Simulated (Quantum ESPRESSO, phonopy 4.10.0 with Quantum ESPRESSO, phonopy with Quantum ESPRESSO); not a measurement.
# WSe2, 2 layers: zone-centre modes from displaced atoms, part 2 of 2

Is this structure of WSe2, 2 layers stable at the zone centre?

Quantum ESPRESSO 7.5; DFT PBEsol+D3, plane waves, GBRV ultrasoft pseudopotentials (first level; the others are named where they enter).

So far. Step 4 (From forces to phonons, Quantum ESPRESSO PBEsol+D3 (own …): The lowest optical mode at Γ lies at 19 cm⁻¹. The 3 lowest optical modes, in which whole layers slide or breathe, lie at 19 and 28 cm⁻¹.

## Step 7: From forces to phonons, Quantum ESPRESSO LDA (own cell)

Level of this step: DFT LDA, scalar-relativistic, plane waves, JTH PAW pseudopotentials (phonopy 4.10.0 with Quantum ESPRESSO).

The input, phonons.py:

```python
import numpy as np
import phonopy

ph = phonopy.load('phonopy_disp.yaml', produce_fc=False, is_nac=False)
f = np.load('forces.npy')
ph.forces = f - f.mean(axis=1, keepdims=True)
ph.produce_force_constants()
ph.symmetrize_force_constants()
ph.run_qpoints([[0, 0, 0]])
print('THz', np.round(ph.qpoints.frequencies[0], 3))
ph.set_irreps([0, 0, 0], degeneracy_tolerance=0.05)
ph.show_irreps()
```

Launch:

```
$ python phonons.py
```

Output:

```text
THz [-0.    -0.     0.     0.493  0.493  0.811  5.264  5.264  5.291  5.291
  7.485  7.485  7.486  7.486  7.519  7.561  9.321  9.342]

-------------------------------
  Irreducible representations
-------------------------------
q-point: [0. 0. 0.]
Point group: -3m
Point group at q-point: -3m

Original rotation matrices:

     1         2         3         4         5         6
 --------  --------  --------  --------  --------  --------
  1  0  0  -1  0  0   0 -1  0   0  1  0  -1  1  0   1 -1  0
  0  1  0   0 -1  0   1 -1  0  -1  1  0  -1  0  0   1  0  0
  0  0  1   0  0 -1   0  0  1   0  0 -1   0  0  1   0  0 -1

     7         8         9        10        11        12
 --------  --------  --------  --------  --------  --------
  0  1  0   0 -1  0   1 -1  0  -1  1  0  -1  0  0   1  0  0
  1  0  0  -1  0  0   0 -1  0   0  1  0  -1  1  0   1 -1  0
  0  0 -1   0  0  1   0  0 -1   0  0  1   0  0 -1   0  0  1

Transformation matrix:

 1.000  0.000  0.000
 0.000  1.000  0.000
 0.000  0.000  1.000

Rotation matrices after transformation matrix:

     E         i        C3        S6        C3        S6
 --------  --------  --------  --------  --------  --------
  1  0  0  -1  0  0   0 -1  0   0  1  0  -1  1  0   1 -1  0
  0  1  0   0 -1  0   1 -1  0  -1  1  0  -1  0  0   1  0  0
  0  0  1   0  0 -1   0  0  1   0  0 -1   0  0  1   0  0 -1

    C2'       sgd       C2'       sgd       C2'       sgd
 --------  --------  --------  --------  --------  --------
  0  1  0   0 -1  0   1 -1  0  -1  1  0  -1  0  0   1  0  0
  1  0  0  -1  0  0   0 -1  0   0  1  0  -1  1  0   1 -1  0
  0  0 -1   0  0  1   0  0 -1   0  0  1   0  0 -1   0  0  1

Character table:

  1 (  -0.000): Not found. Try adjusting tolerance value in IRREPS.
    ( 3,   0.0) ( 3, 180.0) ( 0,   0.0) ( 0,   0.0) ( 0,   0.0) ( 0,   0.0)
    ( 1, 180.0) ( 1,   0.0) ( 1, 180.0) ( 1,   0.0) ( 1, 180.0) ( 1,   0.0)

  4 (   0.493): Eg
    ( 2,   0.0) ( 2,   0.0) ( 1, 180.0) ( 1, 180.0) ( 1, 180.0) ( 1, 180.0)
    ( 0,   0.0) ( 0,   0.0) ( 0,   0.0) ( 0,   0.0) ( 0,   0.0) ( 0,   0.0)

  6 (   0.811): A1g
    ( 1,   0.0) ( 1,   0.0) ( 1,   0.0) ( 1,   0.0) ( 1,   0.0) ( 1,   0.0)
    ( 1,   0.0) ( 1,   0.0) ( 1,   0.0) ( 1,   0.0) ( 1,   0.0) ( 1,   0.0)

  7 (   5.264): Not found. Try adjusting tolerance value in IRREPS.
    ( 4,   0.0) ( 0,   0.0) ( 2, 180.0) ( 0,   0.0) ( 2, 180.0) ( 0,   0.0)
    ( 0,   0.0) ( 0,   0.0) ( 0,   0.0) ( 0,   0.0) ( 0,   0.0) ( 0,   0.0)

 11 (   7.485): Not found. Try adjusting tolerance value in IRREPS.
    ( 6,   0.0) ( 0,   0.0) ( 0,   0.0) ( 0,   0.0) ( 0,   0.0) ( 0,   0.0)
    ( 0,   0.0) ( 2,   0.0) ( 0,   0.0) ( 2,   0.0) ( 0,   0.0) ( 2,   0.0)

 17 (   9.321): Not found. Try adjusting tolerance value in IRREPS.
    ( 2,   0.0) ( 0,   0.0) ( 2,   0.0) ( 0,   0.0) ( 2,   0.0) ( 0,   0.0)
    ( 0,   0.0) ( 2,   0.0) ( 0,   0.0) ( 2,   0.0) ( 0,   0.0) ( 2,   0.0)
```

Numbers from this step:

```yaml
highest_optical_zone_centre_mode_no_lo_to_term: 311.6 cm⁻¹
lowest_optical_zone_centre_mode: 16.45 cm⁻¹
```

No LO-TO term; unit eigenvectors of the mass-weighted matrix. The modes at Γ (shares of kinetic energy by element, %):

| mode | frequency (cm⁻¹) | W % | Se % |
| --- | --- | --- | --- |
| 1 | 0.0 | 54 | 46 |
| 2 | 0.0 | 54 | 46 |
| 3 | 0.0 | 54 | 46 |
| 4 | 16.4 | 54 | 46 |
| 5 | 16.4 | 54 | 46 |
| 6 | 27.0 | 54 | 46 |
| 7 | 175.6 | 0 | 100 |
| 8 | 175.6 | 0 | 100 |
| 9 | 176.5 | 0 | 100 |
| 10 | 176.5 | 0 | 100 |
| 11 | 249.7 | 46 | 54 |
| 12 | 249.7 | 46 | 54 |
| 13 | 249.7 | 46 | 54 |
| 14 | 249.7 | 46 | 54 |
| 15 | 250.8 | 0 | 100 |
| 16 | 252.2 | 0 | 100 |
| 17 | 310.9 | 46 | 54 |
| 18 | 311.6 | 46 | 54 |

The highest optical mode goes from 311.4 cm⁻¹ in the first level to 311.6 cm⁻¹, in a cell 0.2 % smaller. The 3 lowest optical modes, in which whole layers slide or breathe, lie at 16 and 27 cm⁻¹.

## Step 8: The two compared: Quantum ESPRESSO PBEsol+D3 GBRV ultrasoft 40 (own cell) and Quantum ESPRESSO LDA JTH PAW 40 (own cell)

Modes are matched by rank at each shared wavevector, so modes of unlike symmetry can be paired where their order differs.

Worked out from the results:

```
root-mean-square difference : 1.18 cm⁻¹
largest difference          : 2.37 cm⁻¹
```

The 12 of 15 modes that differ most. Frequencies side by side:

| q (reciprocal lattice) | mode | Quantum ESPRESSO PBEsol+D3 GBRV ultrasoft 40 (own cell) (cm⁻¹) | Quantum ESPRESSO LDA JTH PAW 40 (own cell) (cm⁻¹) |
| --- | --- | --- | --- |
| 0 0 0 | 4 | 18.82 | 16.45 |
| 0 0 0 | 5 | 18.82 | 16.45 |
| 0 0 0 | 6 | 28.44 | 27.04 |
| 0 0 0 | 7 | 174.8 | 175.6 |
| 0 0 0 | 8 | 174.8 | 175.6 |
| 0 0 0 | 9 | 175.8 | 176.5 |
| 0 0 0 | 10 | 175.8 | 176.5 |
| 0 0 0 | 11 | 248.9 | 249.7 |
| 0 0 0 | 12 | 249.2 | 249.7 |
| 0 0 0 | 13 | 249.2 | 249.7 |
| 0 0 0 | 15 | 249.3 | 250.8 |
| 0 0 0 | 16 | 250.9 | 252.2 |

The largest difference on the solved modes is 2.4 cm⁻¹, 0.76 % of the first level's highest frequency.

## Step 9: The ladder

Results and cost are set side by side.

Optical modes at the zone centre, no LO-TO term; the CPU times of displaced-cell rows hold their relaxation where they had one. Levels:

| level | volume (Å³/atom) | highest (cm⁻¹) | median (cm⁻¹) | lowest optical (cm⁻¹) | imaginary modes | CPU time (s) |
| --- | --- | --- | --- | --- | --- | --- |
| Quantum ESPRESSO PBEsol+D3 GBRV ultrasoft 40 (own cell) | 37.95 | 311.4 | 248.9 | 18.8 | 0 | 5420 |
| Quantum ESPRESSO LDA JTH PAW 40 (own cell) | 37.87 | 311.6 | 249.7 | 16.4 | 0 | 3940 |

The highest mode spans 311.4 to 311.6 cm⁻¹ over the rows.

## Step 10: Outcome

```yaml
space_group_after_relaxation: P-3m1
highest_and_lowest_optical_mode_quantum_espresso_pbesol_d3_gbrv_ultrasoft_40_own_cell: 311 and 19 cm⁻¹
highest_and_lowest_optical_mode_quantum_espresso_lda_jth_paw_40_own_cell: 312 and 16 cm⁻¹
highest_optical_zone_centre_mode_no_lo_to_term_first_level: 311.4 cm⁻¹
```

**Reading.** With Quantum ESPRESSO PBEsol+D3 the optical modes of WSe2 at the zone centre run from 19 to 311 cm⁻¹, so it is stable at Γ. Each in its own relaxed cell, Quantum ESPRESSO LDA JTH PAW 40 misses Quantum ESPRESSO PBEsol+D3 GBRV ultrasoft 40 by 0.38 % of its highest frequency (root mean square). The rigid-layer modes lie at 19 and 28 cm⁻¹ with PBEsol+D3; 16 and 27 cm⁻¹ with LDA. The shear modes among them rest on in-plane shifts of a few thousandths of an Å and are less sure than the breathing modes. Where modes are paired by rank, a crossing of modes can hide larger changes than these shares show. No row of the table has an imaginary mode at the zone centre; other wavevectors were not solved. These are harmonic frequencies at zero temperature: anharmonic shifts and linewidths and thermal expansion are left out. Spin-orbit coupling is left out, which can matter for the heavy elements here. The sheet is repeated along c with vacuum between and no cut of the Coulomb interaction. The slab follows the bulk's usual stacking. Volumes include the vacuum, so their changes are changes of area. Without a dispersion term the binding between layers is left to the functional's own error: LDA binds by chance, gradient-corrected functionals hardly bind.

Measured cost of this study's runs, whether or not they are used above (Quantum ESPRESSO, WSe2, 6 atoms, k-mesh 9×9×1), all on 4 threads of Arm Neoverse V1, shared host:

| run | level | supercell | wall time |
| --- | --- | --- | --- |
| relax cell and atoms | PBEsol+D3 | – | 14 min |
| forces on displaced supercells | PBEsol+D3 | 1×1×1 | 8.8 min |
| forces on displaced supercells | LDA | 1×1×1 | 6.6 min |

[Host names and launcher messages were left out of these logs when they were recorded.]

[Logs are printed without paths, hosts, clocks, repeated set-up lines and the standing remarks that a program may print on its own settings, such as how far it seeks lower states.]

[Hosts, paths, dates, database ids (printed as entryN), source tags and the programs' standing remarks are cut or masked in the printed files.]
